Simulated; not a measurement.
# Simulated STM of Ni(111)-(√3×√3)R30°-H, hcp site

Wanted: filled- and empty-state images of Ni(111)-(√3×√3)R30°-H, hcp site.

Calculated with an electronic-structure code; plane-wave DFT, PBE-D3(BJ), built-in PAW, in the first sound run; inputs show where later runs differ.

Most raw output is cut from this account.

**1. Set-up**

The cell holds 13 atoms: 12 Ni and 1 H. Its edges and angles: a = 4.311 Å, b = 4.311 Å, c = 23.755 Å, α = 90.0°, β = 90.0°, γ = 60.0°. Vacuum lies along c.

**2. Relaxation**

The structure is relaxed first, because levels and dipoles at a surface follow the positions of the outer atoms.

File input.yaml:

```yaml
crystal:
  lattice:
    - [4.3111019473, 0.0, 0.0]
    - [2.1555509736, 3.7335238047, 0.0]
    - [0.0, 0.0, 23.7552513246]
  atoms:
    - { symbol: Ni, position: [0.0, 0.0, 0.3578156208], spin: 0.7 }
    - { symbol: Ni, position: [0.33333333, 0.33333333, 0.3578156208], spin: 0.7 }
    - { symbol: Ni, position: [0.66666667, 0.66666667, 0.3578156208], spin: 0.7 }
    - { symbol: Ni, position: [0.0, 0.66666667, 0.4433660921], spin: 0.7 }
    - { symbol: Ni, position: [0.33333333, 0.0, 0.4433660921], spin: 0.7 }
    - { symbol: Ni, position: [0.66666667, 0.33333333, 0.4433660921], spin: 0.7 }
    - { symbol: Ni, position: [0.0, 0.33333333, 0.5289165635], spin: 0.7 }
    - { symbol: Ni, position: [0.33333333, 0.66666667, 0.5289165635], spin: 0.7 }
    - { symbol: Ni, position: [0.66666667, 0.0, 0.5289165635], spin: 0.7 }
    - { symbol: Ni, position: [0.0, 0.0, 0.6144670348], spin: 0.7 }
    - { symbol: Ni, position: [0.33333333, 0.33333333, 0.6144670348], spin: 0.7 }
    - { symbol: Ni, position: [0.66666667, 0.66666667, 0.6144670348], spin: 0.7 }
    - { symbol: H, position: [0.6666666667, 1.0, 0.6421843792] }
magnetization:
  spin_polarized: true
kpoints:
  mp_grid: { grid: [8, 8, 1] }
hamiltonian:
  xc: pbe
  dispersion: d3bj
scf:
  occupations: { method: fermi_dirac, width: 0.1 }
  convergence: { dr2_threshold: 1.0e-08 }
efield:
  axis: 3
  dipole_correction: true
  ramp_position: 0.97
  ramp_width: 0.06
relax:
  f_tol: 0.015
  max_steps: 90
  constraints: [{ sites: [0, 1, 2, 3, 4, 5] }]
output:
  write_potential: true
  write_density: true
  volumetric_format: npy
```

On the command line:

```sh
dft run input.yaml --threads 4 --pin off --max-ram 12288MiB --backend cpu --events-out ev --progress --plain --runs-dir out
```

The job ended after 3.2 min (4 threads of Arm Neoverse V1, shared host; peak memory 1.6 GiB).

The steps of the relaxation:

```
step  energy less that of the first step (eV)  largest force component (eV/Å)
   1                                   0.0000                          1.1580
   2                                  -0.1038                          0.7462
   3                                  -0.1687                          0.1350
   4                                  -0.1709                          0.0124
```

Forces are held to the 6 operations that the run works with; a distortion that breaks them can't arise in this run.

The atoms that moved most (Å):

```
atom      dx      dy      dz  length
 H13   0.000   0.000   0.200   0.200
Ni11   0.003  -0.006  -0.062   0.062
Ni10  -0.007   0.000  -0.062   0.062
Ni12   0.003   0.006  -0.062   0.062
 Ni9   0.000   0.000  -0.047   0.047
 Ni7   0.000   0.000  -0.035   0.035
 Ni8   0.000   0.000  -0.035   0.035
```

This step gave:

```
energy at zero smearing        : -70093.3660 eV
total moment                   : 7.446 μB
work function, upper face      : 5.135 eV
work function, lower face      : 5.064 eV
dipole along the normal        : -0.006254 e·Å
step between the vacuum levels : 0.07029 eV
```

Site moment by atom:

```
atom  site moment (μB)
 Ni1             0.708
 Ni2             0.708
 Ni3             0.708
 Ni4             0.717
 Ni5             0.717
 Ni6             0.717
 Ni7             0.677
 Ni8             0.677
 Ni9             0.712
Ni10             0.493
Ni11             0.493
Ni12             0.493
 H13            -0.007
```

The relaxation took 4 steps and lowered the energy by 0.17 eV; the largest force on the free atoms ends at 0.012 eV/Å.

The work function of the upper face is 5.13 eV.

**3. Band densities for the images**

This step: plane-wave DFT, PBE-D3(BJ), built-in PAW; Tersoff-Hamann images.

In the Tersoff-Hamann model the current follows the density of the states between the Fermi level and the bias, at the tip's place. That density is a faint tail, so the mesh is dense, empty bands are added and converged tightly, and narrow windows give the spectrum.

File input.yaml:

```yaml
crystal:
  lattice:
    - [4.3111019473, 0.0, 0.0]
    - [2.1555509736, 3.7335238047, 0.0]
    - [0.0, 0.0, 23.7552513246]
  atoms:
    - { symbol: Ni, position: [-1.7e-09, 0.0, 0.3578156208], spin: 0.7 }
    - { symbol: Ni, position: [0.333333335, 0.3333333317, 0.3578156208], spin: 0.7 }
    - { symbol: Ni, position: [0.6666666667, 0.6666666683, 0.3578156208], spin: 0.7 }
    - { symbol: Ni, position: [0.0, 0.6666666667, 0.4433660921], spin: 0.7 }
    - { symbol: Ni, position: [0.3333333333, 0.0, 0.4433660921], spin: 0.7 }
    - { symbol: Ni, position: [0.6666666667, 0.3333333333, 0.4433660921], spin: 0.7 }
    - { symbol: Ni, position: [0.0, 0.3333333333, 0.5274279493], spin: 0.7 }
    - { symbol: Ni, position: [0.3333333333, 0.6666666667, 0.5274279493], spin: 0.7 }
    - { symbol: Ni, position: [0.6666666667, 0.0, 0.5269459672], spin: 0.7 }
    - { symbol: Ni, position: [-0.0015480562, 0.0, 0.6118761632], spin: 0.7 }
    - { symbol: Ni, position: [0.3348813896, 0.3317852771, 0.6118761632], spin: 0.7 }
    - { symbol: Ni, position: [0.6666666667, 0.6682147229, 0.6118761632], spin: 0.7 }
    - { symbol: H, position: [0.6666666667, 1.0, 0.6506103313] }
magnetization:
  spin_polarized: true
kpoints:
  mp_grid: { grid: [18, 18, 1] }
hamiltonian:
  xc: pbe
  dispersion: d3bj
scf:
  occupations: { method: fermi_dirac, width: 0.05 }
  convergence: { dr2_threshold: 1.0e-09 }
  n_extra_bands: 26
efield:
  axis: 3
  dipole_correction: true
  ramp_position: 0.97
  ramp_width: 0.06
output:
  band_densities:
    - { e_range: [-0.2, 0] }
    - { e_range: [-0.7, 0] }
    - { e_range: [-1.5, 0] }
    - { e_range: [0, 0.2] }
    - { e_range: [0, 0.7] }
    - { e_range: [0, 1.5] }
    - { e_range: [-2.0, -1.8] }
    - { e_range: [-1.8, -1.6] }
    - { e_range: [-1.6, -1.4] }
    - { e_range: [-1.4, -1.2] }
    - { e_range: [-1.2, -1.0] }
    - { e_range: [-1.0, -0.8] }
    - { e_range: [-0.8, -0.6] }
    - { e_range: [-0.6, -0.4] }
    - { e_range: [-0.4, -0.2] }
    - { e_range: [0.2, 0.4] }
    - { e_range: [0.4, 0.6] }
    - { e_range: [0.6, 0.8] }
    - { e_range: [0.8, 1.0] }
    - { e_range: [1.0, 1.2] }
    - { e_range: [1.2, 1.4] }
    - { e_range: [1.4, 1.6] }
    - { e_range: [1.6, 1.8] }
    - { e_range: [1.8, 2.0] }
  band_residual_tolerance: 0.0001
  dos: { projected: true, e_range: [-5, 4] }
  write_potential: true
  write_density: true
  volumetric_format: npy
basis:
  ecutwfc: "600 eV"
```

Elapsed: 8.5 min, on 4 threads; peak memory 6.7 GiB.

This step gave:

| Quantity | Value |
| --- | --- |
| energy at zero smearing | -70093.3908 eV |
| total moment | 7.551 μB |
| work function, upper face | 5.144 eV |
| work function, lower face | 5.052 eV |
| dipole along the normal | -0.008173 e·Å |
| decay constant at -0.2 V | 1.277 Å⁻¹ |
| decay constant at -0.7 V | 1.289 Å⁻¹ |
| decay constant at -1.5 V | 1.311 Å⁻¹ |
| decay constant at +0.2 V | 1.224 Å⁻¹ |
| decay constant at +0.7 V | 1.210 Å⁻¹ |
| decay constant at +1.5 V | 1.167 Å⁻¹ |
| step between the vacuum levels | 0.09189 eV |

Tip height over the top atom over a1 and a2. Constant current at the density 5.667e-06 e/Å^3, sample bias +1.5 V, tip polarisation 0.4 along the up spin.

Values in Å, 12 rows by 16 columns, each cell a mean:
```
4.001 3.997 3.994 3.993 3.993 3.995 3.999 4.004 4.010 4.014 4.017 4.018 4.018 4.016 4.012 4.007
4.002 3.998 3.995 3.993 3.992 3.993 3.996 4.000 4.005 4.009 4.013 4.015 4.016 4.014 4.011 4.007
4.001 3.998 3.995 3.993 3.991 3.991 3.993 3.995 3.998 4.001 4.005 4.008 4.010 4.009 4.007 4.005
3.999 3.997 3.995 3.993 3.991 3.991 3.991 3.993 3.995 3.997 3.999 4.002 4.003 4.004 4.003 4.002
3.996 3.995 3.994 3.993 3.992 3.991 3.991 3.991 3.992 3.994 3.995 3.996 3.997 3.998 3.998 3.997
3.994 3.993 3.993 3.993 3.993 3.993 3.993 3.993 3.993 3.993 3.993 3.993 3.994 3.995 3.995 3.995
3.992 3.992 3.993 3.994 3.995 3.996 3.996 3.997 3.997 3.996 3.995 3.994 3.993 3.992 3.992 3.992
3.990 3.991 3.993 3.994 3.996 3.998 4.000 4.001 4.002 4.000 3.999 3.997 3.995 3.993 3.992 3.991
3.991 3.991 3.993 3.995 3.997 4.000 4.004 4.007 4.008 4.008 4.006 4.004 4.001 3.998 3.995 3.993
3.993 3.992 3.992 3.995 3.998 4.001 4.006 4.010 4.012 4.014 4.013 4.010 4.007 4.003 3.999 3.996
3.996 3.994 3.993 3.994 3.996 4.000 4.005 4.010 4.015 4.018 4.018 4.017 4.014 4.010 4.004 3.999
3.998 3.995 3.993 3.993 3.995 3.999 4.003 4.008 4.014 4.018 4.019 4.019 4.017 4.014 4.009 4.004
```
Columns: a1 from 0 to 0.944; rows upwards: a2 from 0 to 0.944.

Tip height over the top atom over a1 and a2. Constant current at the density 1.496e-04 e/Å^3, sample bias -1.5 V.

Ten even steps from '0' (2.486 Å) to '9' (2.522 Å):
```
654210024689999887
654310013578998876
543210013568888765
332110012467887654
211100001356776543
100000001245666532
000000000134555431
000111100012344321
001223211001223211
001234432100011110
001345554310000000
001245666532100000
000135677654321110
100124678876543321
210013568888765543
431001357899887665
542100246899998876
653200135789999887
```
Columns: a1 from 0 to 0.944; rows upwards: a2 from 0 to 0.944.

Tip height over the top atom over a1 and a2. Constant current at the density 1.386e-04 e/Å^3, sample bias -1.5 V, tip polarisation 0.4 along the up spin.

Ten even steps from '_' (2.480 Å) to '@' (2.529 Å):
```
**++==::......::==**%%@@@@@@@@%%%%##
**++==::......::--++##%%@@@@%%%%##**
++==--::........--++**%%%%%%%%##**++
----::::..____..::==**##%%%%##**++==
::::....________::--++**####**++==--
........________..::==++******++--::
..........________..::==++++++==--::
..............____....::--====--::..
......::::::::::........::::::::::..
__....::--====--::................__
____..::==++++++==--::..........____
____..::==++******++--::........____
______::--++**####**++==--::::....__
..____..::==**##%%%%##**++==----::::
::........--++**%%%%%%%%##**++++==--
==::......::--++##%%@@@@%%%%##****++
++==::......::==**%%@@@@@@@@%%%%##**
**++--::......--++##%%@@@@@@@@%%%%##
```
Columns: a1 from 0 to 0.944; rows upwards: a2 from 0 to 0.944.

Tip height over the top atom over a1 and a2. Constant current at the density 2.791e-06 e/Å^3, sample bias -1.5 V, tip polarisation 0.4 along the up spin.

Ten even steps from '0' (3.994 Å) to '9' (4.010 Å):
```
432111235689999876
432111134678999876
432111123467888866
432100012346677665
332100001234566654
321100000123444443
211110000112333333
111111000111222222
111111111111111111
011122222211111100
001123333332111100
000123444443321100
000123456665433210
000123466776654321
111123467888866432
211113467899987643
321112356899998764
432111346899999865
```
Columns: a1 from 0 to 0.944; rows upwards: a2 from 0 to 0.944.

Density over a1 and a2. Constant height 4 Å over the top atom, sample bias +0.7 V.

Ten even steps from '_' (1.85 × 1e-6 e/Å³) to '@' (2.20 × 1e-6 e/Å³):
```
--::........::--++**%%@@@@@@@@%%**++
==::....__....::==++##%%%%@@%%%%##++
==--....____....::==++**##%%%%##**++
==::....______....--==++****##****++
--::....________....::--==++++++++==
--::....__________....::----======--
::......____________....::::::--::::
........______________..............
....................................
______......................________
______....::::::--::::::......______
______....::----======----::....____
______....::--==++++++++==--::....__
______....--==++****##****++==::....
..____....::==++**##%%%%##**++==--..
....__....::==++##%%%%@@%%%%##++==::
::........::--++**%%@@@@@@@@%%**++--
--::........--==**##%%@@@@@@%%##**==
```
Columns: a1 from 0 to 0.944; rows upwards: a2 from 0 to 0.944.

The local density of states 4 A over the top atom by energy, zero at the Fermi level; values in e/(Å³ eV):

```
energy (eV)  mean over the cell  over H (atom 13)  over Ni (atom 10)
      -1.90              5.0e-7            3.9e-7             4.9e-7
      -1.70              1.4e-6            1.4e-6             1.4e-6
      -1.50              1.5e-6            1.5e-6             1.5e-6
      -1.30              2.3e-6            2.3e-6             2.3e-6
      -1.10              3.8e-6            3.7e-6             3.7e-6
      -0.90              1.6e-6            1.7e-6             1.6e-6
      -0.70              1.4e-6            1.4e-6             1.4e-6
      -0.50              1.4e-6            1.4e-6             1.4e-6
      -0.30              2.1e-6            2.2e-6             2.1e-6
      -0.10              1.8e-6            1.8e-6             1.8e-6
       0.10              2.9e-6            3.1e-6             2.9e-6
       0.30              3.1e-6            3.5e-6             3.1e-6
       0.50              3.1e-6            3.5e-6             3.1e-6
       0.70              3.5e-6            4.0e-6             3.5e-6
       0.90              3.8e-6            4.1e-6             3.8e-6
       1.10              3.9e-6            4.2e-6             3.9e-6
       1.30              3.9e-6            3.8e-6             3.9e-6
       1.50              7.1e-6            6.6e-6             7.1e-6
       1.70              6.0e-6            5.5e-6             6.0e-6
       1.90              1.1e-5            9.4e-6             1.1e-5
```

Spin polarisation of the vacuum states at 4 A against energy, zero at the Fermi level:

```
energy (eV)  mean over the cell  over H (atom 13)  over Ni (atom 10)
      -1.90               0.136             0.257              0.136
      -1.70               0.638             0.722              0.642
      -1.50               0.456             0.509              0.461
      -1.30              0.0484            0.0660             0.0501
      -1.10              -0.638            -0.656             -0.636
      -0.90              -0.387            -0.421             -0.382
      -0.70              -0.180            -0.195             -0.168
      -0.50             -0.0772           -0.0122            -0.0775
      -0.30             -0.0386            0.0567            -0.0427
      -0.10               0.119             0.141              0.111
       0.10             -0.0482            0.0318            -0.0524
       0.30               0.181             0.144              0.179
       0.50              -0.181            -0.181             -0.182
       0.70              -0.388            -0.338             -0.389
       0.90               0.118             0.122              0.119
       1.10               0.346             0.334              0.346
       1.30              -0.484            -0.602             -0.486
       1.50             -0.0800            -0.224            -0.0795
       1.70               0.448             0.488              0.450
       1.90               0.230             0.339              0.230
```

States from 0 to 0.7 eV. Planar mean of the window's density against height over the top atom:

```
height over the top atom (Å)  planar mean of the window's density (e/Å³)
                        1.50                                      7.3e-4
                        1.75                                      4.1e-4
                        2.00                                      2.3e-4
                        2.25                                      1.3e-4
                        2.50                                      7.2e-5
                        2.75                                      4.0e-5
                        3.00                                      2.2e-5
                        3.25                                      1.2e-5
                        3.50                                      6.6e-6
                        3.75                                      3.6e-6
                        4.00                                      2.0e-6
                        4.25                                      1.1e-6
                        4.50                                      5.8e-7
                        4.75                                      3.2e-7
                        5.00                                      1.7e-7
                        5.25                                      9.5e-8
                        5.50                                      5.2e-8
                        5.75                                      2.9e-8
                        6.00                                      1.6e-8
                        6.25                                      8.7e-9
                        6.50                                      4.8e-9
                        6.75                                      2.7e-9
```

Projected DOS per atom over height of the atomic layer and energy from the Fermi level. Layers: Ni3 Ni3 Ni3 Ni3 H from below.

Ten even steps from '0' (0.04 states/eV) to '9' (3.54 states/eV), each cell a mean:
```
00000
00000
00000
00000
00000
00000
00000
00000
11110
55540
53350
98890
96680
97780
85570
67660
45440
35530
24420
24420
12200
01100
```
Columns: height of the atomic layer (Å) from 8.5 to 15.5 (not evenly spaced); rows upwards: energy from the Fermi level (eV) from -4.97 to 3.92.

Spin density in the ca plane at fractional y = 0.000, with atoms of Ni and H within 0.2 Å of it.

Ten even steps from '0' (0.0 e/Å³) to '9' (2.5 e/Å³), each cell a mean:
```
00025100000000000000330000000000000000000000
00000000000000000000000000000000000000000000
00000000000000131000000000000000000000000000
00000000000000494000000000000000000000000000
00000000000000120000000000000000000000000000
00000000000000000000000000000000000000000000
00000000045100000000000000000000000000000000
00000000166100000000000000000000000000000000
00000000010000000000000000000000000000000000
00001000000000000000010000000000000000000000
00039300000000000000450000000000000000000000
```
Columns run along c (16.0 Å, from fractional 0.29 to 0.97 of the cell), rows up along a (4.3 Å). Atoms in or near the plane, at fractional coordinates: Ni at (0.36, 0.00), Ni at (0.44, 0.33), Ni at (0.53, 0.67), Ni at (0.61, 0.00), H at (0.65, 0.67).

Band density in the ca plane at fractional y = 0.000, with atoms of Ni and H within 0.2 Å of it.

Ten steps, logarithmic in the rise over the least value, from '0' (0.00 × 1e-1 Å⁻³) to '9' (9.42 × 1e-1 Å⁻³), each cell a mean:
```
01478630000000000015885210000000000000000000
01123310000001232002332100000000000000000000
00000000000002675200000100000000000000000000
00000000000002797200000110000000000000000000
00000000011002575200000000000000000000000000
00000000244101122000000000000000000000000000
00000001588410000000000000000000000000000000
00000001489510000000000000000000000000000000
00111100245310000001111100000000000000000000
01256420011100000013564210000000000000000000
02489830000000000026996310000000000000000000
```
Columns run along c (16.0 Å, from fractional 0.29 to 0.97 of the cell), rows up along a (4.3 Å). Atoms in or near the plane, at fractional coordinates: Ni at (0.36, 0.00), Ni at (0.44, 0.33), Ni at (0.53, 0.67), Ni at (0.61, 0.00), H at (0.65, 0.67).

Band density in the ca plane at fractional y = 0.000, with atoms of Ni and H within 0.2 Å of it.

Ten steps, logarithmic in the rise over the least value, from '0' (0.0 Å⁻³) to '9' (4.2 Å⁻³), each cell a mean:
```
01378620000000000015885210000000000000000000
00133310000001232002342100000000000000000000
00000000000002676200000000000000000000000000
00000000000003797200000100000000000000000000
00000000010002575200000000000000000000000000
00000000244200122000000000000000000000000000
00000001588410000000000000000000000000000000
00000001589510000000000000000000000000000000
00111100245310000001211000000000000000000000
01356420011000000013564200000000000000000000
01489730000000000016996310000000000000000000
```
Columns run along c (16.0 Å, from fractional 0.29 to 0.97 of the cell), rows up along a (4.3 Å). Atoms in or near the plane, at fractional coordinates: Ni at (0.36, 0.00), Ni at (0.44, 0.33), Ni at (0.53, 0.67), Ni at (0.61, 0.00), H at (0.65, 0.67).

By hand: a state at energy E under a flat barrier decays with κ = 0.512 √(barrier in eV) Å⁻¹. For the window at +0.2 V the mean barrier is 5.14 − (+0.10) = 5.04 eV, so κ = 1.15 Å⁻¹ for states at the zone centre; the fit gives 1.22 Å⁻¹. It is larger, as for states with momentum along the surface, which decay faster.

Over the biases and setpoints the corrugation runs from 0.011 to 0.18 Å.

[end of part 1 of 2]

[Logs are printed without paths, hosts, clocks, repeated set-up lines and the standing remarks that a program may print on its own settings, such as how far it seeks lower states.]

[Hosts, paths, dates, database ids (printed as entryN), source tags and the programs' standing remarks are cut or masked in the printed files.]
